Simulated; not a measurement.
# Relaxation energies and residence time of an excess electron in a model of glassy 67SiO2-33BaO

An insulating glass under an electron beam or a high field takes up charge, and how long it holds that charge depends on how deeply the network traps an electron. Here one extra electron is put into a 131-atom periodic model of a barium silicate glass and the atoms relax around it. Four questions follow. What are the two relaxation energies? How far does the trap level move? Does the midpoint of two eigenvalues give the vertical energy of the trapped state? How long would the electron stay at 250 K?

The energies and eigenvalues are computed with the semilocal functional RPBE. $R_0$ is the relaxed structure of the neutral cell, $R_q$ that of the charged one.

| quantity | symbol | value | unit | origin |
| --- | --- | --- | --- | --- |
| energy of the neutral cell on its own structure R₀, less −163270 eV | $E_0(R_0)$ | 0.22102 | eV | computed [1] |
| energy of the charged cell on R₀ (first step of its relaxation), same zero | $E_q(R_0)$ | 9.14215 | eV | computed [1] |
| energy of the charged cell on its relaxed structure R_q | $E_q(R_q)$ | 9.03110 | eV | computed [1] |
| energy of the neutral cell on R_q | $E_0(R_q)$ | 0.56182 | eV | computed [1] |
| lowest empty level of the neutral cell on R₀, on the runs' scale (zero at the mean electrostatic potential) | $\epsilon_0(R_0)$ | 8.9535 | eV | computed [1] |
| lowest empty level of the neutral cell on R_q | $\epsilon_0(R_q)$ | 8.5502 | eV | computed [1] |
| the same level in the charged cell on R_q (now filled in one spin) | $\epsilon_q(R_q)$ | 8.6106 | eV | computed [1] |
| distance from the highest filled to the lowest empty level of the neutral cell on R₀, zone centre (either may be an isolated state) | $E_g$ | 3.87 | eV | computed [1] |
| temperature | $T$ | 250 | K | chosen condition |
| attempt frequency | $\nu$ | 1.00×10¹³ | 1/s | assumed, of the order of a lattice vibration |
| unscreened image energy of a unit point charge in this cell, αe²/(8πε₀V^(1/3)) | $u$ | 1.61 | eV | from the cell, by an Ewald sum |

[1] Computed: unnamed code, Kohn-Sham DFT, RPBE, PAW, plane waves.

Constants: $k_B$ = 8.6173×10⁻⁵ eV/K.

## A student's solution, containing an error

"The relaxation pulls the lowest empty level down into the gap by

$$\Delta\epsilon=\epsilon_0(R_0)-\epsilon_0(R_q)=8.9535-8.5502=0.403\ \text{eV}.$$

This is the energy that holds the electron, so $\lambda_q=0.403$ eV. To escape, the electron must regain it:

$$\tau=\nu^{-1}e^{\lambda_q/k_BT}=\frac{\exp\left[0.403/(8.6173\times10^{-5}\times250)\right]}{1.000\times10^{13}\ \text{s}^{-1}}=1.3\times10^{-5}\ \text{s}.$$

The electron stays for about ten microseconds."

## The level falls further than the energy

The remaining sections are the tutor's comments. The subtraction of the eigenvalues is right, but its result is not the trapping energy. The total energy of the charged cell shows this at once. Its fall during the relaxation is

$$\lambda_q=E_q(R_0)-E_q(R_q)=9.14215-9.03110=0.111\ \text{eV},$$

and the electron cannot be bound by more than the whole system gained. The level falls further than this because the relaxation also strains the network, which costs

$$\lambda_0=E_0(R_q)-E_0(R_0)=0.56182-0.22102=0.341\ \text{eV}.$$

The connection is an identity. The vertical level, the energy to add an electron at fixed atoms, is $V(R)=E_q(R)-E_0(R)$. Subtracting its values on the two structures and regrouping gives

$$V(R_0)-V(R_q)=\lambda_q+\lambda_0.$$

With numbers,

$$V(R_0)=9.14215-0.22102=8.9211\ \text{eV},$$

$$V(R_q)=9.03110-0.56182=8.4693\ \text{eV},$$

$$\lambda_q+\lambda_0=0.111+0.341=0.452\ \text{eV}.$$

The trap level therefore moves down by 0.452 eV in total energies and by 0.403 eV as an eigenvalue.

## Thermal release

When the electron leaves, the network relaxes back and returns its strain energy. The system passes from $E_q(R_q)$ to a state with the electron in the frontier level of the unrelaxed network, at about $E_q(R_0)$. The cost is $\lambda_q$ alone:

$$\tau=\frac{\exp\left[0.111/(8.6173\times10^{-5}\times250)\right]}{1.000\times10^{13}\ \text{s}^{-1}}=1.7\times10^{-11}\ \text{s}.$$

At this temperature every 0.05 eV in the exponent changes the time by a factor of about ten, which is why the student's slip cost almost six powers of ten.

## The eigenvalue as the level fills

Janak's theorem, $\partial E/\partial f=\epsilon$, makes the vertical energy an integral over the occupation $f$:

$$V=\int_0^1\epsilon(f)\,df.$$

If $\epsilon$ is linear in $f$, the integral is the mean of the end values, the Slater–Janak midpoint:

$$V_{\rm SJ}=\frac{8.5502+8.6106}{2}=8.5804\ \text{eV}.$$

In the same linear picture, the difference of the end values is the curvature of the energy with electron number,

$$U=8.6106-8.5502=0.0604\ \text{eV}.$$

It contains the self-interaction of the state, which raises the level as it fills, and the interaction with periodic images and background, which lowers it. Either both are small, as for a spread-out state, or they cancel. On $R_0$ the vertical level differs from the empty eigenvalue by only

$$\delta(R_0)=8.9211-8.9535=-0.032\ \text{eV}.$$

The spin moments show where part of the trapped electron sits.

Atoms with the largest spin moments in the charged, relaxed cell (moments in spheres about the atoms) (computed: unnamed code, Kohn-Sham DFT, RPBE, PAW, plane waves):

| atom | moment (μB) | share of the summed magnitudes |
| --- | --- | --- |
| Ba | 0.038 | 0.23 |
| Ba | 0.025 | 0.15 |
| Ba | 0.023 | 0.14 |

The leading atoms are all barium. The moments in all the spheres add up to only about 0.17 μB, however, while one electron carries 1 μB. Most of the spin lies between the spheres, so the shares do not settle how compact the state is.

| step | symbol | value | unit |
| --- | --- | --- | --- |
| relaxation energy of the charged cell | $\lambda_q$ | 0.111 | eV |
| strain energy of the neutral network on R_q | $\lambda_0$ | 0.341 | eV |
| vertical level on R₀ from total energies | $V(R_0)$ | 8.9211 | eV |
| vertical level on R_q from total energies | $V(R_q)$ | 8.4693 | eV |
| move of the neutral cell's eigenvalue into the gap | $\Delta\epsilon$ | 0.403 | eV |
| sum of the relaxation energies | $\lambda_q+\lambda_0$ | 0.452 | eV |
| Slater–Janak estimate of the vertical level on R_q | $V_{\rm SJ}$ | 8.5804 | eV |
| curvature, the eigenvalue when filled less when empty | $U$ | 0.0604 | eV |
| eigenvalue on R₀ against the vertical level there | $\delta(R_0)$ | −0.032 | eV |
| residence time | $\tau$ | 1.7×10⁻¹¹ | s |

| quantity | model | reference value | unit | model less reference |
| --- | --- | --- | --- | --- |
| vertical level on R_q: midpoint of two eigenvalues against the difference of total energies | 8.5804 | 8.4693 (a) | eV | +0.11 |
| the neutral cell's eigenvalue alone against the same difference | 8.5502 | 8.4693 (a) | eV | +0.081 |
| relaxation energy of the charged cell against the strain energy of the neutral one (equal for equal parabolas) | 0.111 | 0.341 (a) | eV | −0.230 (−67 %) |

(a) Full calculation, as in [1].

## What the misses mean

The references here are total-energy differences at the same RPBE level, so the comparison tests the reasoning and not the functional.

**The midpoint.** It lies 0.11 eV too high, a miss as large as $\lambda_q$ itself, and does worse than the empty eigenvalue alone. It does not give the vertical energy to useful accuracy. The reference lies below both eigenvalues, which no linear or steadily rising $\epsilon(f)$ allows. A constant offset between total energies and eigenvalues is not the cause: in the full calculation the same midpoint taken on $R_0$ agrees with the total energies to within about 0.01 eV. On $R_q$ the level must therefore dip at partial filling, and the assumption of linearity fails there. A run with half an electron would show the shape of the dip; if it is a parabola, the eigenvalue would lie about 0.17 eV below the midpoint.

**The unequal relaxation energies.** Equal parabolas would give $\lambda_q=\lambda_0$, but $\lambda_q$ is 67 % smaller. The full calculation shows that on $R_0$ the extra electron is spread over the whole cell, and that only the relaxation gathers it near a few barium atoms. The charged cell thus starts from an extended state, which can lie below the trapped state's own parabola and so make $\lambda_q$ small. A difference in stiffness may contribute as well; the four energies do not separate the two. The finite cell does not explain the inequality, but hides part of it. The strained neutral cell keeps the ionic polarisation of the trapped charge, so $\lambda_0$ lacks a term $u(1/\varepsilon_\infty-1/\varepsilon_s)$, with $\varepsilon_\infty$ and $\varepsilon_s$ the electronic and static dielectric constants. The images and the background lower the energy of the trapped charge but hardly that of the spread-out one, so $\lambda_q$ is too large by about $u/\varepsilon_s$ if the trapped charge is compact. The true difference is then greater. RPBE favours the extended state, since semilocal functionals spread excess carriers too widely; it thereby understates both relaxation energies.

**The residence time.** The same finite-size correction decides whether it has any meaning. The dielectric constants of this model were not computed, but for a compact trapped charge $u/\varepsilon_s$ exceeds $\lambda_q$ unless $\varepsilon_s$ is above about 15, more than one expects of a silicate glass. The trap would then not bind at this level of theory. The uncorrected answer is thus 17 picoseconds, but the calculation does not fix the time even to its power of ten. A release barrier above $\lambda_q$ would lengthen it, the frontier level of so small a cell is not a mobility edge, and another sample of the glass would offer other traps.

Wall times in the study that this comes from, which may hold more runs than are used here (Ba16Si33O82, 131 atoms, k-mesh 1×1×1, cutoff 420 eV), all on 4 threads of Arm Neoverse V2, shared host:

| run | level | charge | runs | wall time |
| --- | --- | --- | --- | --- |
| relaxation of atoms | RPBE | 0 | 1 | 4.4 min |
| SCF and DOS | RPBE | 0 | 2 | 46 to 51 s each |
| SCF and DOS | RPBE, spin-polarised | -1 | 2 | 2 to 2.3 min each |
| relaxation of atoms | RPBE, spin-polarised | -1 | 1 | 8.2 min |
| relaxation of atoms | RPBE, spin-polarised | +1 | 1 | 40 min |
